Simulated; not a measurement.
## The stack of honeycomb InSb under stanene, shifted by a third of the diagonal under a gate

Wanted: Fermi level and gate voltage of the stack of honeycomb InSb under stanene, shifted by a third of the diagonal as it is charged.

Method: plane-wave DFT, PBEsol-D3(BJ), built-in PAW.

Most raw output is cut from this account.

**1. The structure**

The cell holds 4 atoms: 1 Sb, 1 In and 2 Sn. Cell: a = 4.660 Å, b = 4.660 Å, c = 40.200 Å, α = 90.0°, β = 90.0°, γ = 120.0°. Regions: layer 1: honeycomb InSb, 2 atoms (1 Sb and 1 In); layer 2: stanene, 2 atoms (2 Sn). Vacuum lies along c.

**2. Relaxation**

The starting cell is a guess, so the in-plane lattice and the atoms are relaxed first, with the slab cut off from its images along the normal.

Input file input.yaml:

```yaml
crystal:
  lattice:
    - [4.66, 0.0, 0.0]
    - [-2.33, 4.0356783816, 0.0]
    - [0.0, 0.0, 40.1999999998]
  atoms:
    - { symbol: Sb, position: [0.6666666667, 0.3333333333, 0.4427860697] }
    - { symbol: In, position: [0.3333333333, 0.6666666667, 0.4614427861] }
    - { symbol: Sn, position: [0.0, 0.0, 0.5360696517] }
    - { symbol: Sn, position: [0.6666666667, 0.3333333333, 0.5572139303] }
  periodic: [true, true, false]
kpoints:
  mp_grid: { grid: [12, 12, 1] }
hamiltonian:
  xc: pbesol
  dispersion: d3bj
scf:
  occupations: { method: fermi_dirac, width: 0.05 }
  convergence: { dr2_threshold: 1.0e-09 }
relax:
  f_tol: 0.004
  max_steps: 90
  cell: {}
output:
  write_potential: true
  write_density: true
  volumetric_format: npy
```

Launch:

```
$ dft run input.yaml --threads 4 --pin off --max-ram 12288MiB --backend cpu --events-out ev --progress --plain --runs-dir out
```

Wall time 3.4 min (4 threads of Intel Xeon Platinum 8259CL at 2.50GHz (Skylake/Cascade Lake), shared host); peak memory 1.4 GiB; 13 min of CPU time.

The steps of the relaxation:

```tsv
step	energy less that of the first step (eV)	largest force component (eV/Å)	volume (Å³)
1	0.0000	0.1002	756.01
2	-0.0523	0.0792	728.21
3	-0.0549	0.1705	705.65
4	-0.0654	0.0122	709.97
5	-0.0655	0.0090	711.47
6	-0.0655	0.0114	711.48
7	-0.0656	0.0032	711.84
8	-0.0656	0.0066	712.83
9	-0.0649	0.0413	719.87
10	-0.0657	0.0149	715.52
11	-0.0657	0.0160	716.33
12	-0.0658	0.0102	716.36
13	-0.0658	0.0005	716.33
14*	-0.0645	0.0006	716.33
```

Relaxation steps marked * repeat the geometry before them on a plane-wave basis chosen anew for their cell, so energy and pressure can jump there. Relaxation steps 6, 9 were tried and not accepted.

The run keeps the 6 symmetry operations that it works with, so distortions that break them were not tested.

```tsv
cell as run	before	after	change
a (Å)	4.660	4.536	-2.7 %
b (Å)	4.660	4.536	-2.7 %
```

The atoms that moved most (Å, along periodic axes as changes of fractional coordinates times the final cell, across vacuum about the mean position):

```tsv
atom	dx	dy	dz	length
In2	0.000	0.000	0.113	0.113
Sn3	0.000	0.000	-0.098	0.098
Sb1	0.000	0.000	-0.025	0.025
Sn4	0.000	0.000	0.009	0.009
```

Final coordinates:

```xyz
4
Lattice="4.5360 0.0000 0.0000 -2.2680 3.9283 0.0000 0.0000 0.0000 40.2000" Properties=species:S:1:pos:R:3
Sb    2.2680    1.3094   17.7751
In    0.0000    2.6189   18.6634
Sn    0.0000    0.0000   21.4520
Sn    2.2680    1.3094   22.4095
```

This step gave:

- energy at zero smearing: -23832.2453 eV

The lattice constant a goes from 4.660 to 4.536 Å.

**3. Gated layer, added electrons 0, start network**

The slab is cut off from its images along the normal. A charged sheet stands for each gate, the layer takes the opposite charge, and a barrier ahead of the sheet keeps electrons from leaking to it. The uncharged case sets the zero; a dense mesh is needed because few carriers fill a small part of the zone.

The cell differs from the one that the last finished run ended in (c 40.200 → 39.234 Å).

Input file input.yaml:

```yaml
crystal:
  lattice:
    - [4.5360455595, 0.0, 0.0]
    - [-2.2680227797, 3.9283306872, 0.0]
    - [0.0, 0.0, 39.2343830626]
  atoms:
    - { symbol: Sb, position: [0.6666666667, 0.3333333333, 0.440939774] }
    - { symbol: In, position: [0.3333333333, 0.6666666667, 0.4635811987] }
    - { symbol: Sn, position: [0.0, 0.0, 0.5346569852] }
    - { symbol: Sn, position: [0.6666666667, 0.3333333333, 0.559060226] }
  periodic: [true, true, false]
  symmetry: { detect: true }
kpoints:
  mp_grid: { grid: [48, 48, 1] }
  band_path:
    path: [[0, 0, 0], [0.5, 0, 0], [0.33333333, 0.33333333, 0], [0, 0, 0]]
    npoints: 16
hamiltonian:
  xc: pbesol
  dispersion: d3bj
scf:
  occupations: { method: fermi_dirac, width: 0.05 }
  convergence: { dr2_threshold: 1.0e-10 }
output:
  forces: true
  eigenvalues: true
  dos: { projected: true, e_range: [-3, 3], de: 0.01 }
  write_potential: true
  write_density: true
  volumetric_format: npy
  elf: true
external_charges:
  - { charge: 0, barrier: 10, axis: 3, height: 24.934, sigma: 0.25 }
```

The job ended after 3.5 min (4 threads; peak memory 3.7 GiB).

This step gave:

```
energy at zero smearing                                                             : -23832.2138 eV
gap along the path                                                                  : 0.04026 eV
smallest direct gap along the path                                                  : 0.3905 eV
gap, the smaller of path and mesh                                                   : 0.04026 eV
potential beyond the upper barrier and gate, less the barrier, from the Fermi level : 4.155 eV
```

Running mean over a fixed 2.8 Å (it still follows the layers) of the planar mean; beyond a gate it holds the 10 eV model barrier. Table of electron's electrostatic potential energy less the Fermi level by z:

z (Å), electron's electrostatic potential energy less the Fermi level (eV) and a bar from the least value:
```
        4        4.9 ###############
        5        4.9 ###############
        6        4.9 ###############
        7        4.9 ###############
        8        4.9 ###############
        9        4.9 ###############
       10        4.9 ###############
       11        4.9 ###############
       12        4.9 ###############
       13        4.9 ###############
       14        4.9 ###############
       15        4.4 ##############
       16        1.7 #########
       17       -2.7 ##
       18       -4.1 
       19       -1.9 ####
       20       -0.1 ######
       21       -1.3 #####
       22       -1.1 #####
       23        1.4 #########
       24        5.1 ###############
       25        9.4 ######################
       26       13.0 ############################
       27       14.2 ##############################
       28       14.2 ##############################
       29       14.2 ##############################
       30       14.2 ##############################
       31       14.2 ##############################
       32       14.2 ##############################
       33       14.2 ##############################
       34       14.2 ##############################
       35       14.2 ##############################
```

The density of states has structure finer than the step of the table below, so its rows give means over 0.2 eV, whole bins alone (the curve runs from -3 to 2.01 eV). Peaks (eV: height): -2.25: 8.06, -1.62: 6.81, -0.77: 7.21, -0.67: 4.86, -0.49: 5.91, 0.31: 4.55, 1.18: 4.49.

The density of states by energy, zero at the Fermi level of the run, which the smearing sets inside the gap; means over each step:

```tsv
energy (eV)	density of states (states/eV a cell)
-2.8	1.47
-2.6	1.58
-2.4	2.36
-2.2	4.72
-2.0	2.17
-1.8	1.79
-1.6	4.19
-1.4	3.16
-1.2	2.90
-1.0	2.03
-0.8	2.74
-0.6	3.95
-0.4	4.34
-0.2	3.08
0.0	0.793
0.2	1.87
0.4	1.84
0.6	1.01
0.8	1.52
1.0	2.42
1.2	3.21
1.4	2.60
1.6	2.88
1.8	1.53
```

Projected DOS per atom over height of the atomic layer and energy from the Fermi level. Layers: Sb In Sn Sn from below.

Values in states/eV, 22 rows by 4 columns, each cell a mean:
```
0.33 0.26 0.39 0.34
0.82 0.54 0.47 0.72
0.69 0.63 0.45 0.75
0.70 0.89 0.52 0.93
0.44 0.66 0.41 0.76
0.18 0.38 0.31 0.38
0.14 0.18 0.35 0.41
0.59 0.27 0.49 1.05
0.27 0.13 0.21 0.28
0.91 0.20 0.92 0.51
1.65 0.56 1.13 0.93
1.49 0.45 0.76 1.02
0.87 0.32 0.46 0.60
0.95 0.39 0.52 0.63
1.07 0.50 0.62 0.73
1.33 0.73 0.90 0.96
0.71 0.45 0.57 0.56
0.59 0.45 0.55 0.50
1.23 1.08 1.24 1.06
0.53 0.48 0.55 0.46
0.39 0.37 0.42 0.34
0.30 0.29 0.36 0.29
```
Columns: height of the atomic layer (Å) from 17.3 to 21.9 (not evenly spaced); rows upwards: energy from the Fermi level (eV) from -2.98 to 1.97.

The electronic bands at the labelled points (eV, zero at the Fermi level of the run, which the smearing sets inside the gap):

```tsv
point	band 25	band 26	band 27	band 28	band 29	band 30	band 31	band 32
Γ	-0.16	-0.16	-0.03	-0.03	0.72	0.98	2.14	3.06
halfway	-2.30	-1.11	-0.73	-0.64	1.09	1.54	2.23	3.75
M	-1.82	-1.68	-1.14	-0.54	0.01	0.83	1.91	3.21
halfway	-2.66	-2.12	-1.27	-0.36	0.25	1.17	3.15	3.46
K	-2.93	-2.89	-0.97	-0.10	0.29	0.67	4.35	4.48
halfway	-2.23	-1.67	-1.30	-0.57	1.37	1.86	2.86	3.61
Γ	-0.16	-0.16	-0.03	-0.03	0.72	0.98	2.14	3.06
```

Force by atom:

```tsv
atom	x (eV/Å)	y (eV/Å)	z (eV/Å)	size
Sb1	0.0000	0.0000	0.0019	0.0019
In2	0.0000	0.0000	-0.0037	0.0037
Sn3	0.0000	0.0000	-0.0018	0.0018
Sn4	0.0000	0.0000	-0.0777	0.0777
```

Electrostatic potential energy in the ca plane at fractional y = 0.333, with atoms of Sb and Sn within 0.2 Å of it. With pseudopotentials it is smooth inside the atoms' cores, unlike the true potential.

Ten even steps from '0' (-28 eV) to '9' (10 eV), each cell a mean:
```
77777777777776554566777766655556677778999999
77777777777765210246777766421125667778999999
77777777777763000025677765227622567778999999
77777777777752000004677765169951567778999999
77777777777752000015677765149942567778999999
77777777777764100035677765313324667778999999
77777777777766432456777766543345677778999999
77777777777776665666677766665666777779999999
77777777777777766666666666666677777779999999
77777777777777766656666665566677777779999999
77777777777777766666666666566677777779999999
77777777777777666666667666666667777779999999
```
Columns run along c (16.0 Å, from fractional 0.30 to 0.70 of the cell; values clipped at the 3rd and 97th percentile), rows up along a (4.5 Å). Atoms in or near the plane, at fractional coordinates: Sb at (0.44, 0.67), Sn at (0.56, 0.67).

ELF in the ca plane at fractional y = 0.333, with atoms of Sb and Sn within 0.2 Å of it. It is the smooth field of the valence electrons, not physical close to the nuclei.

Values, 7 rows by 16 columns, each cell a mean:
```
0.00 0.00 0.00 0.00 0.03 0.28 0.61 0.49 0.51 0.27 0.21 0.43 0.41 0.49 0.22 0.01
0.00 0.00 0.00 0.00 0.08 0.49 0.66 0.18 0.29 0.28 0.13 0.26 0.14 0.44 0.34 0.02
0.00 0.00 0.00 0.00 0.09 0.52 0.64 0.09 0.24 0.28 0.11 0.23 0.06 0.42 0.36 0.03
0.00 0.00 0.00 0.00 0.05 0.37 0.66 0.39 0.44 0.29 0.17 0.35 0.32 0.48 0.27 0.02
0.00 0.00 0.00 0.00 0.01 0.11 0.37 0.48 0.46 0.24 0.28 0.48 0.47 0.38 0.11 0.00
0.00 0.00 0.00 0.00 0.00 0.01 0.06 0.20 0.28 0.21 0.32 0.39 0.30 0.14 0.03 0.00
0.00 0.00 0.00 0.00 0.00 0.04 0.20 0.36 0.37 0.22 0.30 0.44 0.42 0.26 0.06 0.00
```
Columns run along c (16.0 Å, from fractional 0.25 to 0.66 of the cell), rows up along a (4.5 Å). Atoms in or near the plane, at fractional coordinates: Sb at (0.44, 0.67), Sn at (0.56, 0.67).

Valence density in the ca plane at fractional y = 0.333, with atoms of Sb and Sn within 0.2 Å of it. It is the smooth field of the valence electrons, not physical close to the nuclei.

Ten steps, logarithmic in the rise over the least value, from '0' (0 e/Å³) to '9' (17 e/Å³), each cell a mean:
```
00000000000001122211000001122211000000000000
00000000000011344321000001234431000000000000
00000000000012577531100001357752100000000000
00000000000013699742100001379963100000000000
00000000000013689631100001368863100000000000
00000000000012356421000001246542100000000000
00000000000001223221000001123221000000000000
00000000000000111111000001111110000000000000
00000000000000001111000011111100000000000000
00000000000000001111100011111000000000000000
00000000000000001111000011111000000000000000
00000000000000011111000011111100000000000000
```
Columns run along c (16.0 Å, from fractional 0.30 to 0.70 of the cell), rows up along a (4.5 Å). Atoms in or near the plane, at fractional coordinates: Sb at (0.44, 0.67), Sn at (0.56, 0.67).

The gap, the smaller of path and mesh, is 0.040 eV.

**4. Gated layer, added electrons 0.5×10¹³ per cm², start atoms**

input.yaml, the sections that differ from step 3:

```yaml
total_charge: -0.00891
kpoints:
  mp_grid: { grid: [48, 48, 1] }
output:
  forces: true
  eigenvalues: true
  write_potential: true
  write_density: true
  volumetric_format: npy
external_charges:
  - { charge: 0, barrier: 10, axis: 3, height: 24.934, sigma: 0.25 }
  - { charge: 0.00891, axis: 3, height: 26.434, sigma: 0.42 }
# crystal, hamiltonian, scf: as in step 3
```

Elapsed: 3.8 min, on 4 threads; peak memory 3.6 GiB; 15 min of CPU time.

Numbers from this step:

```
energy at zero smearing                                                             : -23832.2496 eV
potential beyond the upper barrier and gate, less the barrier, from the Fermi level : 3.863 eV
```

Force by atom:

```tsv
atom	x (eV/Å)	y (eV/Å)	z (eV/Å)	size
Sb1	0.0000	0.0000	0.0021	0.0021
In2	0.0000	0.0000	-0.0036	0.0036
Sn3	0.0000	0.0000	-0.0021	0.0021
Sn4	0.0000	0.0000	-0.0807	0.0807
```

Against the uncharged case this takes +0.29 V.

**5. Gated layer, added electrons -0.5×10¹³ per cm², start atoms**

Changes to input.yaml since step 4:

```diff
@@ -12,3 +12,3 @@
   symmetry: { detect: true }
-total_charge: -0.00891
+total_charge: 0.00891
 kpoints:
@@ -29,2 +29,2 @@
   - { charge: 0, barrier: 10, axis: 3, height: 24.934, sigma: 0.25 }
-  - { charge: 0.00891, axis: 3, height: 26.434, sigma: 0.42 }
+  - { charge: -0.00891, axis: 3, height: 26.434, sigma: 0.42 }
```

The job ended after 3.5 min (4 threads; peak memory 3.7 GiB; 14 min of CPU time).

Against the uncharged case this takes -0.29 V.

**6. Gated layer, added electrons 2×10¹³ per cm², start atoms**

Changes to input.yaml since step 5:

```diff
@@ -12,3 +12,3 @@
   symmetry: { detect: true }
-total_charge: 0.00891
+total_charge: -0.035638
 kpoints:
@@ -29,2 +29,2 @@
   - { charge: 0, barrier: 10, axis: 3, height: 24.934, sigma: 0.25 }
-  - { charge: -0.00891, axis: 3, height: 26.434, sigma: 0.42 }
+  - { charge: 0.035638, axis: 3, height: 26.434, sigma: 0.42 }
```

Elapsed: 3.7 min, on 4 threads; peak memory 3.6 GiB; 15 min of CPU time.

Against the uncharged case this takes +1.16 V.

**7. Gated layer, added electrons -2×10¹³ per cm², start atoms**

Changes to input.yaml since step 6:

```diff
@@ -12,3 +12,3 @@
   symmetry: { detect: true }
-total_charge: -0.035638
+total_charge: 0.035638
 kpoints:
@@ -29,2 +29,2 @@
   - { charge: 0, barrier: 10, axis: 3, height: 24.934, sigma: 0.25 }
-  - { charge: 0.035638, axis: 3, height: 26.434, sigma: 0.42 }
+  - { charge: -0.035638, axis: 3, height: 26.434, sigma: 0.42 }
```

The job ended after 3.9 min (4 threads; peak memory 3.7 GiB; 15 min of CPU time).

Against the uncharged case this takes -1.18 V.

**8. Gated layer, added electrons 6×10¹³ per cm²**

input.yaml, the sections that differ from step 7:

```yaml
total_charge: -0.106915
kpoints:
  mp_grid: { grid: [48, 48, 1] }
  band_path:
    path: [[0, 0, 0], [0.5, 0, 0], [0.33333333, 0.33333333, 0], [0, 0, 0]]
    npoints: 16
output:
  forces: true
  eigenvalues: true
  dos: { projected: true, e_range: [-3, 3], de: 0.01 }
  write_potential: true
  write_density: true
  volumetric_format: npy
  elf: true
external_charges:
  - { charge: 0, barrier: 10, axis: 3, height: 24.934, sigma: 0.25 }
  - { charge: 0.106915, axis: 3, height: 26.434, sigma: 0.42 }
# crystal, hamiltonian, scf: as in step 7
```

Wall time 4 min (4 threads); peak memory 3.7 GiB; 16 min of CPU time.

Running mean over a fixed 2.8 Å (it still follows the layers) of the planar mean; beyond a gate it holds the 10 eV model barrier. The electron's electrostatic potential energy less the Fermi level by z:

```tsv
z (Å)	electron's electrostatic potential energy less the Fermi level (eV)
4	4.91
5	4.91
6	4.91
7	4.91
8	4.91
9	4.91
10	4.91
11	4.91
12	4.91
13	4.90
14	4.87
15	4.42
16	1.69
17	-2.76
18	-4.07
19	-1.93
20	-0.169
21	-1.34
22	-1.17
23	1.04
24	4.13
25	7.50
26	10.3
27	10.9
28	10.8
29	10.8
30	10.8
31	10.8
32	10.8
33	10.8
34	10.8
35	10.8
```

Against the uncharged case this takes +3.40 V.

**9. Gated layer, added electrons -6×10¹³ per cm²**

Changes to input.yaml since step 8:

```diff
@@ -12,3 +12,3 @@
   symmetry: { detect: true }
-total_charge: -0.106915
+total_charge: 0.106915
 kpoints:
@@ -34,2 +34,2 @@
   - { charge: 0, barrier: 10, axis: 3, height: 24.934, sigma: 0.25 }
-  - { charge: 0.106915, axis: 3, height: 26.434, sigma: 0.42 }
+  - { charge: -0.106915, axis: 3, height: 26.434, sigma: 0.42 }
```

It took 4.4 min on 4 threads; peak memory 3.7 GiB.

The density of states has structure finer than the step of the table below, so its rows give means over 0.2 eV, whole bins alone (the curve runs from -3 to 1.99 eV). Peaks (eV: height): -2.17: 7.92, -1.57: 6.57, -0.67: 6.17, -0.59: 5.86, -0.40: 6.47, 0.44: 5.21, 1.26: 4.55.

Table of density of states by energy, zero at the Fermi level; means over each step:

energy (eV), density of states (states/eV a cell) and a bar from the least value:
```
     -2.8       1.57 ####
     -2.6       1.54 ###
     -2.4       1.70 #####
     -2.2       4.94 ##############################
     -2.0       2.52 ###########
     -1.8       1.68 #####
     -1.6       3.81 #####################
     -1.4       3.37 ##################
     -1.2       2.94 ##############
     -1.0       2.45 ###########
     -0.8       1.47 ###
     -0.6       3.74 #####################
     -0.4       4.58 ###########################
     -0.2       3.29 #################
      0.0       1.54 ###
      0.2       1.10 
      0.4       2.34 ##########
      0.6       1.27 #
      0.8       1.27 #
      1.0       2.05 #######
      1.2       3.14 ################
      1.4       2.75 #############
      1.6       2.70 #############
      1.8       2.47 ###########
```

Against the uncharged case this takes -3.57 V.

**10. The series together**

This step: plane-wave DFT, PBEsol-D3(BJ), built-in PAW; charging by gates.

The potential behind each gate is read from every run and counted from the uncharged case.

Voltage on the gate against the layer's Fermi level, from the uncharged case. Gate voltage against added electrons:

```tsv
added electrons (10¹³ per cm²)	gate voltage (V)
-6.00	-3.57
-2.00	-1.18
-0.50	-0.293
0.00	0
0.50	0.292
2.00	1.16
6.00	3.40
```

Charge step over voltage step between neighbouring densities. Total capacitance against added electrons:

```tsv
added electrons (10¹³ per cm²)	total capacitance (µF/cm²)
-4.00	2.68
-1.25	2.71
-0.25	2.73
0.25	2.74
1.25	2.77
4.00	2.86
```

Work function of the face away from the gate. Work function of the far face against added electrons:

```tsv
added electrons (1e13 /cm²)	work function of the far face (eV)
-6.00	4.94
-2.00	4.93
-0.50	4.93
0.00	4.92
0.50	4.92
2.00	4.91
6.00	4.91
```

By hand: 10¹³ electrons per cm² are 0.001 e/Å², which by Gauss's law end a field of 0.181 V/Å. At 6×10¹³ holes per cm² the field towards a gate is 1.086 V/Å, which over the 4.5 Å from the outer atoms would drop 4.89 V; the run needs 3.57 V.

[end of part 1 of 2]

[Logs are printed without paths, hosts, clocks, repeated set-up lines and the standing remarks that a program may print on its own settings, such as how far it seeks lower states.]

[Hosts, paths, dates, database ids (printed as entryN), source tags and the programs' standing remarks are cut or masked in the printed files.]

[Maps of the electrostatic potential energy from the program leave out the sawtooth potential of an applied field or a dipole correction, so their vacuum need not be flat; planar profiles and work functions include it.]
